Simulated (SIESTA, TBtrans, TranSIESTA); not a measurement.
# Transport through 1,3-propanediamine between two Pd chains (relaxed at zero bias, lead layers held), part 2 of 3

How does 1,3-propanediamine between two Pd chains (relaxed at zero bias, lead layers held) carry current as the voltage rises? The current runs along the third cell vector; the first and last atoms are layers of the leads.

SIESTA 5.4.2, TranSIESTA 5.4.2 and TBtrans 5.4.2; PBE, numerical atomic orbitals (DZP), PseudoDojo norm-conserving files converted to PSML; Green functions with half-infinite leads (the session's first sound run).

So far, transmission at the Fermi level: step 5 (T(E) at 0 V) 0.0168. Also open channels of the lead: step 5 4.00.

In doubt: a PseudoDojo file used here is known to give poor structures and forces, which bears on pressures, cells, forces and phonons.

## (7) Transmission and current under bias, bias 0.1 V

This step: PBE, numerical atomic orbitals (DZP), PseudoDojo norm-conserving files converted to PSML; open system by non-equilibrium Green functions (TBtrans 5.4.2).

The transmission is formed anew from the Hamiltonian under bias, and the current is its integral weighted by the difference of the leads' Fermi functions.

File TBT.fdf:

```
TS.Voltage 0.1 eV
%block TBT.k
  1 0 0 0.0
  0 1 0 0.0
  0 0 1 0.0
%endblock TBT.k
%block TBT.Contour.line
  from -2.0125 eV to 2.0125 eV
  delta 0.025 eV
  method mid-rule
%endblock TBT.Contour.line
TBT.T.Bulk true
TBT.DOS.Gf true
TBT.T.Eig 3
TBT.Elecs.Eta 0.0001 eV
TBT.DOS.A true
TBT.Current.Orb true
%include DEV.fdf
```

Started as:

```bash
$ OMP_NUM_THREADS=1 mpirun -n 4 tbtrans TBT.fdf > main.tbt0.1.out
```

Wall time 1.7 s (4 MPI ranks of Arm Neoverse V2, shared host); peak memory 0.23 GiB.

This step gave:

```
transmission at the Fermi level : 0.01735
current                         : 1.41e-7 A, both spins
```

One spin; bias 0.1 V. The transmission by energy, zero at the mean Fermi level:

```tsv
energy (eV)	transmission
-2.000	4.4e-4
-1.900	6.5e-4
-1.800	0.00100
-1.700	0.00163
-1.600	0.00272
-1.500	0.00456
-1.400	0.00737
-1.300	0.0110
-1.200	0.0146
-1.100	0.0172
-1.000	0.0182
-0.900	0.0156
-0.800	0.0129
-0.700	0.0130
-0.600	0.0248
-0.500	0.0649
-0.475	0.0832
-0.400	0.0746
-0.300	0.0616
-0.200	0.0357
-0.100	0.0208
0.000	0.0173
0.100	0.0189
0.200	0.0169
0.300	0.0125
0.400	0.0109
0.500	0.0102
0.600	0.00985
0.700	0.00969
0.800	0.00967
0.900	0.00972
1.000	0.00982
1.100	0.00993
1.200	0.0100
1.300	0.0101
1.400	0.0101
1.500	0.00993
1.600	0.00966
1.700	0.00922
1.800	0.00861
1.900	0.00780
2.000	0.00682
```

The current is 0.141 μA for both spins, so I/V is 0.0182 G0. TBtrans prints one spin, half of that. By hand: Landauer's sum over the window from -0.05 to 0.05 eV: T at five even points is 0.0183, 0.0176, 0.0173, 0.0174, 0.0179, Simpson's rule gives a mean of 0.0176, and I ≈ 77.48 µS × 0.0176 × 0.1 V = 0.136 μA, with sharp Fermi edges.

## (8) The open system under bias, bias 0.2 V

This step: PBE, numerical atomic orbitals (DZP), PseudoDojo norm-conserving files converted to PSML; open system by non-equilibrium Green functions (TranSIESTA 5.4.2).

The bias moves on to 0.2 V from the last converged density.

File DEV.fdf:

```
SystemLabel DEV
NumberOfAtoms 25
NumberOfSpecies 4
%block ChemicalSpeciesLabel
  1 46 Pd
  2 1 H
  3 7 N
  4 6 C
%endblock ChemicalSpeciesLabel
LatticeConstant 1.0 Ang
%block LatticeVectors
  9.489744 0.000000 0.000000
  0.000000 9.000000 0.000000
  0.000000 0.000000 31.192155
%endblock LatticeVectors
AtomicCoordinatesFormat Ang
%block AtomicCoordinatesAndAtomicSpecies
  4.744872 4.500000 1.250000 1
  4.744872 4.500000 3.750000 1
  4.744872 4.500000 6.250000 1
  4.229834 4.500004 8.679723 1
  5.024231 4.500004 11.080985 1
  3.384459 3.670233 12.943600 2
  3.384474 5.329700 12.943623 2
  4.002088 4.500051 13.011178 3
  5.420268 3.606669 14.289773 2
  5.420267 5.393339 14.289772 2
  4.750263 4.499975 14.303785 4
  3.210962 3.602804 15.596076 2
  3.210960 5.397176 15.596080 2
  3.883457 4.499998 15.596086 4
  4.750288 4.499986 16.888378 4
  5.420273 5.393333 16.902380 2
  5.420265 3.606660 16.902382 2
  4.002075 4.500027 18.181023 3
  3.384516 5.329714 18.248592 2
  3.384491 3.670266 18.248568 2
  5.024215 4.499994 20.111179 1
  4.229855 4.499999 22.512425 1
  4.744872 4.500000 24.942155 1
  4.744872 4.500000 27.442155 1
  4.744872 4.500000 29.942155 1
%endblock AtomicCoordinatesAndAtomicSpecies
XC.Functional GGA
XC.Authors PBE
PAO.BasisSize DZP
PAO.EnergyShift 0.01 Ry
PAO.SplitNorm 0.15
Mesh.Cutoff 300 Ry
ElectronicTemperature 300 K
Spin non-polarized
MaxSCFIterations 120
SCF.MustConverge true
SCF.DM.Tolerance 0.002
SCF.H.Tolerance 0.03 eV
TS.SCF.DM.Tolerance 0.0001
TS.SCF.H.Tolerance 3.675e-04 Ry
SCF.Mixer.Method Pulay
SCF.Mixer.Weight 0.1
SCF.Mixer.History 4
WriteMullikenPop 1
%block kgrid.MonkhorstPack
  1 0 0 0.0
  0 1 0 0.0
  0 0 5 0.0
%endblock kgrid.MonkhorstPack
%block TS.Elecs
  Left
  Right
%endblock TS.Elecs
%block TS.Elec.Left
  HS ELEC.TSHS
  DM-init bulk
  chemical-potential Left
  semi-inf-direction -A3
  electrode-position 1
  bulk true
  Eta 0.0001 eV
  Out-of-core true
  tbt.Out-of-core false
%endblock TS.Elec.Left
%block TS.Elec.Right
  HS ELEC.TSHS
  DM-init bulk
  chemical-potential Right
  semi-inf-direction +A3
  electrode-position end -1
  bulk true
  Eta 0.0001 eV
  Out-of-core true
  tbt.Out-of-core false
%endblock TS.Elec.Right
%block TS.ChemPots
  Left
  Right
%endblock TS.ChemPots
%block TS.ChemPot.Left
  mu V/2
  contour.eq
    begin
      C-Left
      T-Left
    end
%endblock TS.ChemPot.Left
%block TS.Contour.C-Left
  part circle
  from -110.0 eV + V/2 to -10 kT + V/2
  points 40
  method g-legendre
%endblock TS.Contour.C-Left
%block TS.Contour.T-Left
  part tail
  from prev to inf
  points 10
  method g-fermi
%endblock TS.Contour.T-Left
%block TS.ChemPot.Right
  mu -V/2
  contour.eq
    begin
      C-Right
      T-Right
    end
%endblock TS.ChemPot.Right
%block TS.Contour.C-Right
  part circle
  from -110.0 eV - V/2 to -10 kT - V/2
  points 40
  method g-legendre
%endblock TS.Contour.C-Right
%block TS.Contour.T-Right
  part tail
  from prev to inf
  points 10
  method g-fermi
%endblock TS.Contour.T-Right
TS.Elecs.Neglect.Principal true
TS.Contours.Eq.Pole 2.5 eV
%block TS.Contours.nEq
  neq
%endblock TS.Contours.nEq
%block TS.Contour.nEq.neq
  part line
  from -|V|/2 - 5 kT to |V|/2 + 5 kT
  delta 0.02 eV
  method mid-rule
%endblock TS.Contour.nEq.neq
SaveElectrostaticPotential true
DM.UseSaveDM true
SolutionMethod transiesta
TS.Voltage 0.2 eV
TS.SCF.dQ.Converge false
TS.Contours.nEq.Eta 0.005 eV
```

Started as:

```bash
$ OMP_NUM_THREADS=1 mpirun -n 4 siesta DEV.fdf > main.scf0.2.out
```

The job ended after 17 s (4 MPI ranks; peak memory 1.2 GiB).

Electrostatic, mean over the points within 1.5 Å of the atoms' projections. The potential energy less that at 0 V, bias 0.2 V by z:

z (Å), potential energy less that at 0 V, bias 0.2 V (eV) and a bar from the least value:
```
        0      0.100 ##############################
        1      0.099 ##############################
        2      0.098 ##############################
        3      0.098 ##############################
        4      0.097 ##############################
        5      0.097 ##############################
        6      0.098 ##############################
        7      0.099 ##############################
        8      0.099 ##############################
        9      0.098 ##############################
       10      0.095 #############################
       11      0.088 ############################
       12      0.073 ##########################
       13      0.052 #######################
       14      0.031 ####################
       15      0.012 #################
       16     -0.007 ##############
       17     -0.026 ###########
       18     -0.046 ########
       19     -0.067 #####
       20     -0.083 ###
       21     -0.091 #
       22     -0.095 #
       23     -0.097 #
       24     -0.097 
       25     -0.097 
       26     -0.097 #
       27     -0.097 
       28     -0.098 
       29     -0.099 
       30     -0.100 
       31     -0.100
```

The open region is not held to a fixed charge; it ends 0.16 electron under neutrality, which is much: levels can be shifted.

## (9) Transmission and current under bias, bias 0.2 V

This step: PBE, numerical atomic orbitals (DZP), PseudoDojo norm-conserving files converted to PSML; open system by non-equilibrium Green functions (TBtrans 5.4.2).

TBT.fdf, as its differences from that of step 7:

```diff
@@ -1,2 +1,2 @@
-TS.Voltage 0.1 eV
+TS.Voltage 0.2 eV
 %block TBT.k
```

Started as:

```bash
$ OMP_NUM_THREADS=1 mpirun -n 4 tbtrans TBT.fdf > main.tbt0.2.out
```

Run time: 1.7 s. Hardware: 4 MPI ranks; peak memory 0.23 GiB.

One spin; bias 0.2 V. The transmission by energy, zero at the mean Fermi level:

```tsv
energy (eV)	transmission
-2.000	4.5e-4
-1.800	0.00102
-1.600	0.00272
-1.400	0.00716
-1.200	0.0140
-1.000	0.0155
-0.800	0.0134
-0.600	0.0354
-0.425	0.0828
-0.400	0.0796
-0.200	0.0394
0.000	0.0194
0.200	0.0156
0.400	0.0112
0.600	0.00992
0.800	0.00969
1.000	0.00983
1.200	0.0100
1.400	0.0100
1.600	0.00963
1.800	0.00857
2.000	0.00678
```

The current is 0.309 μA for both spins, so I/V is 0.0199 G0. TBtrans prints one spin, half of that. By hand: Landauer's sum over the window from -0.1 to 0.1 eV: T at five even points is 0.0232, 0.0200, 0.0194, 0.0192, 0.0163, Simpson's rule gives a mean of 0.0196, and I ≈ 77.48 µS × 0.0196 × 0.2 V = 0.304 μA, with sharp Fermi edges.

## (10) Self-consistent junction under bias, bias 0.4 V

This step: PBE, numerical atomic orbitals (DZP), PseudoDojo norm-conserving files converted to PSML; open system by non-equilibrium Green functions (TranSIESTA 5.4.2).

The bias moves on to 0.4 V from the last converged density.

DEV.fdf, as its differences from that of step 8:

```diff
@@ -150,3 +150,3 @@
 SolutionMethod transiesta
-TS.Voltage 0.2 eV
+TS.Voltage 0.4 eV
 TS.SCF.dQ.Converge false
```

Started as:

```bash
$ OMP_NUM_THREADS=1 mpirun -n 4 siesta DEV.fdf > main.scf0.4.out
```

The job ended after 20 s (4 MPI ranks; peak memory 1.3 GiB).

Electrostatic, mean over the points within 1.5 Å of the atoms' projections. Potential energy less that at 0 V, bias 0.4 V against z:

z (Å), potential energy less that at 0 V, bias 0.4 V (eV) and a bar from the least value:
```
        0      0.200 ##############################
        1      0.198 ##############################
        2      0.197 ##############################
        3      0.195 ##############################
        4      0.194 ##############################
        5      0.194 ##############################
        6      0.195 ##############################
        7      0.196 ##############################
        8      0.197 ##############################
        9      0.194 ##############################
       10      0.187 #############################
       11      0.172 ############################
       12      0.143 ##########################
       13      0.102 #######################
       14      0.061 ####################
       15      0.022 #################
       16     -0.016 ##############
       17     -0.054 ###########
       18     -0.094 ########
       19     -0.134 #####
       20     -0.168 ##
       21     -0.183 #
       22     -0.191 #
       23     -0.194 
       24     -0.194 
       25     -0.195 
       26     -0.194 #
       27     -0.194 
       28     -0.195 
       29     -0.197 
       30     -0.199 
       31     -0.201
```

The open region is not held to a fixed charge; it ends 0.16 electron under neutrality, which is much: levels can be shifted.

## (11) Transmission and current under bias, bias 0.4 V

This step: PBE, numerical atomic orbitals (DZP), PseudoDojo norm-conserving files converted to PSML; open system by non-equilibrium Green functions (TBtrans 5.4.2).

TBT.fdf, as its differences from that of step 9:

```diff
@@ -1,2 +1,2 @@
-TS.Voltage 0.2 eV
+TS.Voltage 0.4 eV
 %block TBT.k
```

Started as:

```bash
$ OMP_NUM_THREADS=1 mpirun -n 4 tbtrans TBT.fdf > main.tbt0.4.out
```

Wall time 1.7 s (4 MPI ranks); peak memory 0.23 GiB.

One spin; bias 0.4 V. Table of transmission by energy, zero at the mean Fermi level:

energy (eV), transmission and a bar:
```
   -2.000     0.0005 
   -1.900     0.0007 
   -1.800     0.0011 
   -1.700     0.0017 #
   -1.600     0.0027 #
   -1.500     0.0042 ##
   -1.400     0.0064 ####
   -1.300     0.0090 ######
   -1.200     0.0117 #######
   -1.100     0.0123 ########
   -1.000     0.0132 ########
   -0.900     0.0137 #########
   -0.800     0.0150 ##########
   -0.725     0.0356 #######################
   -0.700     0.0355 #######################
   -0.600     0.0287 ###################
   -0.500     0.0336 ######################
   -0.400     0.0236 ###############
   -0.325     0.0459 ##############################
   -0.300     0.0423 ############################
   -0.200     0.0310 ####################
   -0.125     0.0373 ########################
   -0.100     0.0367 ########################
    0.000     0.0216 ##############
    0.100     0.0153 ##########
    0.200     0.0135 #########
    0.300     0.0142 #########
    0.400     0.0123 ########
    0.500     0.0108 #######
    0.600     0.0102 ######
    0.700     0.0099 ######
    0.800     0.0098 ######
    0.900     0.0098 ######
    1.000     0.0099 ######
    1.100     0.0099 ######
    1.200     0.0100 ######
    1.300     0.0100 ######
    1.400     0.0100 ######
    1.500     0.0098 ######
    1.600     0.0095 ######
    1.700     0.0090 ######
    1.800     0.0084 #####
    1.900     0.0076 #####
    2.000     0.0066 ####
```

The current is 0.754 μA for both spins, so I/V is 0.0243 G0. TBtrans prints one spin, half of that.

## (12) The open system under bias, bias 0.7 V

This step: PBE, numerical atomic orbitals (DZP), PseudoDojo norm-conserving files converted to PSML; open system by non-equilibrium Green functions (TranSIESTA 5.4.2).

The bias moves on to 0.7 V from the last converged density.

DEV.fdf, as its differences from that of step 10:

```diff
@@ -150,3 +150,3 @@
 SolutionMethod transiesta
-TS.Voltage 0.4 eV
+TS.Voltage 0.7 eV
 TS.SCF.dQ.Converge false
```

Started as:

```bash
$ OMP_NUM_THREADS=1 mpirun -n 4 siesta DEV.fdf > main.scf0.7.out
```

Run time: 27 s. Hardware: 4 MPI ranks; peak memory 1.3 GiB.

Electrostatic, mean over the points within 1.5 Å of the atoms' projections. Potential energy less that at 0 V, bias 0.7 V against z:

z (Å), potential energy less that at 0 V, bias 0.7 V (eV) and a bar from the least value:
```
        0      0.350 ##############################
        1      0.347 ##############################
        2      0.344 ##############################
        3      0.341 ##############################
        4      0.339 ##############################
        5      0.338 #############################
        6      0.340 ##############################
        7      0.341 ##############################
        8      0.342 ##############################
        9      0.336 #############################
       10      0.326 #############################
       11      0.297 ############################
       12      0.248 ##########################
       13      0.178 #######################
       14      0.106 ####################
       15      0.039 #################
       16     -0.028 ##############
       17     -0.094 ###########
       18     -0.164 ########
       19     -0.235 #####
       20     -0.295 ##
       21     -0.322 #
       22     -0.336 #
       23     -0.341 
       24     -0.340 
       25     -0.341 
       26     -0.339 #
       27     -0.340 
       28     -0.342 
       29     -0.345 
       30     -0.348 
       31     -0.351
```

The open region is not held to a fixed charge; it ends 0.16 electron under neutrality, which is much: levels can be shifted.

## (13) Side by side

The series side by side:

```tsv
bias (V)	excess charge of the open region (e)
0.1	-0.156
0.2	-0.156
0.4	-0.156
0.7	-0.156
```

The runs together. The potential energy less that at 0 V by z:

```tsv
z (Å)	0.1 (eV)	0.2 (eV)	0.4 (eV)	0.7 (eV)
0	0.0500	0.100	0.200	0.350
2	0.0493	0.0984	0.197	0.344
4	0.0489	0.0973	0.194	0.339
6	0.0495	0.0981	0.195	0.340
8	0.0505	0.0994	0.197	0.342
10	0.0483	0.0948	0.187	0.326
12	0.0373	0.0726	0.143	0.248
14	0.0163	0.0314	0.0610	0.106
16	-0.00310	-0.00720	-0.0158	-0.0278
18	-0.0228	-0.0464	-0.0937	-0.164
20	-0.0412	-0.0834	-0.168	-0.295
22	-0.0472	-0.0954	-0.191	-0.336
24	-0.0482	-0.0971	-0.194	-0.340
26	-0.0483	-0.0968	-0.194	-0.339
28	-0.0489	-0.0978	-0.195	-0.342
30	-0.0497	-0.0995	-0.199	-0.348
```

## (14) Transmission and current under bias, bias 0.7 V

This step: PBE, numerical atomic orbitals (DZP), PseudoDojo norm-conserving files converted to PSML; open system by non-equilibrium Green functions (TBtrans 5.4.2).

TBT.fdf, as its differences from that of step 11:

```diff
@@ -1,2 +1,2 @@
-TS.Voltage 0.4 eV
+TS.Voltage 0.7 eV
 %block TBT.k
```

Started as:

```bash
$ OMP_NUM_THREADS=1 mpirun -n 4 tbtrans TBT.fdf > main.tbt0.7.out
```

It took 1.7 s on 4 MPI ranks; peak memory 0.24 GiB.

One spin; bias 0.7 V. Table of transmission by energy, zero at the mean Fermi level:

```tsv
energy (eV)	transmission
-2.000	6.0e-4
-1.900	8.3e-4
-1.800	0.00119
-1.700	0.00175
-1.600	0.00252
-1.500	0.00353
-1.400	0.00473
-1.300	0.00607
-1.200	0.00646
-1.100	0.00770
-1.000	0.00965
-0.900	0.0157
-0.800	0.0341
-0.700	0.0355
-0.650	0.0405
-0.600	0.0353
-0.500	0.0201
-0.400	0.0166
-0.300	0.0169
-0.200	0.0554
-0.100	0.0330
0.000	0.0293
0.100	0.0202
0.200	0.0145
0.300	0.0128
0.400	0.0128
0.500	0.0139
0.600	0.0113
0.700	0.0105
0.800	0.0102
0.900	0.0100
1.000	0.00997
1.100	0.00996
1.200	0.00994
1.300	0.00988
1.400	0.00976
1.500	0.00953
1.600	0.00918
1.700	0.00869
1.800	0.00803
1.900	0.00721
2.000	0.00623
```

The current is 1.26 μA for both spins, so I/V is 0.0232 G0. TBtrans prints one spin, half of that.

## (15) Side by side

The series side by side:

```tsv
bias (V)	current (A, both spins)
0.1	1.41e-7
0.2	3.09e-7
0.4	7.54e-7
0.7	1.26e-6
```

The runs together. The transmission by energy, zero at the mean Fermi level:

```tsv
energy (eV)	0.1	0.2	0.4	0.7
-2.0000	4.4e-4	4.5e-4	4.8e-4	6.0e-4
-1.7500	0.00127	0.00129	0.00134	0.00144
-1.5000	0.00456	0.00449	0.00424	0.00353
-1.2500	0.0129	0.0123	0.0104	0.00597
-1.0000	0.0182	0.0155	0.0132	0.00965
-0.7500	0.0128	0.0132	0.0228	0.0312
-0.6500	0.0137	0.0224	0.0341	0.0405
-0.5000	0.0649	0.0300	0.0336	0.0201
-0.4250	0.0711	0.0828	0.0259	0.0180
-0.3250	0.0621	0.0539	0.0459	0.0165
-0.2500	0.0516	0.0427	0.0378	0.0184
-0.2000	0.0357	0.0394	0.0310	0.0554
0.0000	0.0173	0.0194	0.0216	0.0293
0.2500	0.0139	0.0155	0.0134	0.0134
0.5000	0.0102	0.0103	0.0108	0.0139
0.7500	0.00967	0.00970	0.00985	0.0103
1.0000	0.00982	0.00983	0.00986	0.00997
1.2500	0.0101	0.0101	0.0100	0.00992
1.5000	0.00993	0.00990	0.00980	0.00953
1.7500	0.00894	0.00890	0.00876	0.00838
2.0000	0.00682	0.00678	0.00663	0.00623
```

## (16) Current against voltage

This step: PBE, numerical atomic orbitals (DZP), PseudoDojo norm-conserving files converted to PSML; open system by non-equilibrium Green functions (SIESTA post-processed).

The currents of all voltages are gathered, beside the estimate that a fixed zero-bias T(E) would give.

Current through one cell, both spins against bias:

```tsv
bias (V)	self-consistent (μA)	from the zero-bias transmission (μA)
0.000	0	0
0.100	0.141	0.137
0.200	0.309	0.284
0.400	0.754	0.641
0.700	1.26	1.48
```

## (17) The electrode run with other settings

This step: PBE, numerical atomic orbitals (DZP), PseudoDojo norm-conserving files converted to PSML; periodic bulk run (SIESTA 5.4.2).

System of this step: principal layer of the lead. The cell holds 3 atoms: 3 Pd. Cell: a = 9.490 Å, b = 9.000 Å, c = 6.900 Å, α = 90.0°, β = 90.0°, γ = 90.0°. Vacuum lies along a and b. The structure's axis is c.

File ELEC.fdf:

```
SystemLabel ELEC
NumberOfAtoms 3
NumberOfSpecies 4
%block ChemicalSpeciesLabel
  1 46 Pd
  2 1 H
  3 7 N
  4 6 C
%endblock ChemicalSpeciesLabel
LatticeConstant 1.0 Ang
%block LatticeVectors
  9.489744 0.000000 0.000000
  0.000000 9.000000 0.000000
  0.000000 0.000000 6.900000
%endblock LatticeVectors
AtomicCoordinatesFormat Ang
%block AtomicCoordinatesAndAtomicSpecies
  4.744872 4.500000 1.250000 1
  4.744872 4.500000 3.750000 1
  4.744872 4.500000 6.250000 1
%endblock AtomicCoordinatesAndAtomicSpecies
XC.Functional GGA
XC.Authors PBE
PAO.BasisSize DZP
PAO.EnergyShift 0.01 Ry
PAO.SplitNorm 0.15
Mesh.Cutoff 300 Ry
ElectronicTemperature 300 K
Spin non-polarized
MaxSCFIterations 100
SCF.MustConverge true
SCF.DM.Tolerance 0.0001
SCF.H.Tolerance 0.001 eV
SCF.Mixer.Method Pulay
SCF.Mixer.Weight 0.1
SCF.Mixer.History 10
WriteMullikenPop 1
%block kgrid.MonkhorstPack
  1 0 0 0.0
  0 1 0 0.0
  0 0 40 0.0
%endblock kgrid.MonkhorstPack
Diag.ParallelOverK true
TS.HS.Save true
TS.DE.Save true
```

Started as:

```bash
$ OMP_NUM_THREADS=1 mpirun -n 4 siesta ELEC.fdf > main.v0.lead.out
```

It took 4.1 s on 4 MPI ranks; peak memory 0.79 GiB.

The run finished. A setting was moved off its sound value on purpose, so it serves as a test and not as the result.

The fault put into the input: an electrode period that doesn't match its atoms (period = 6.9).

The electrode cell no longer repeats the junction's end layers, so its self-energy belongs to another crystal; the period must be that of the atoms.

(Part 2 of 3 ends here.)

[Logs are printed without paths, hosts, clocks, repeated set-up lines and the standing remarks that a program may print on its own settings, such as how far it seeks lower states.]

[Hosts, paths, dates, database ids (printed as entryN), source tags and the programs' standing remarks are cut or masked in the printed files.]
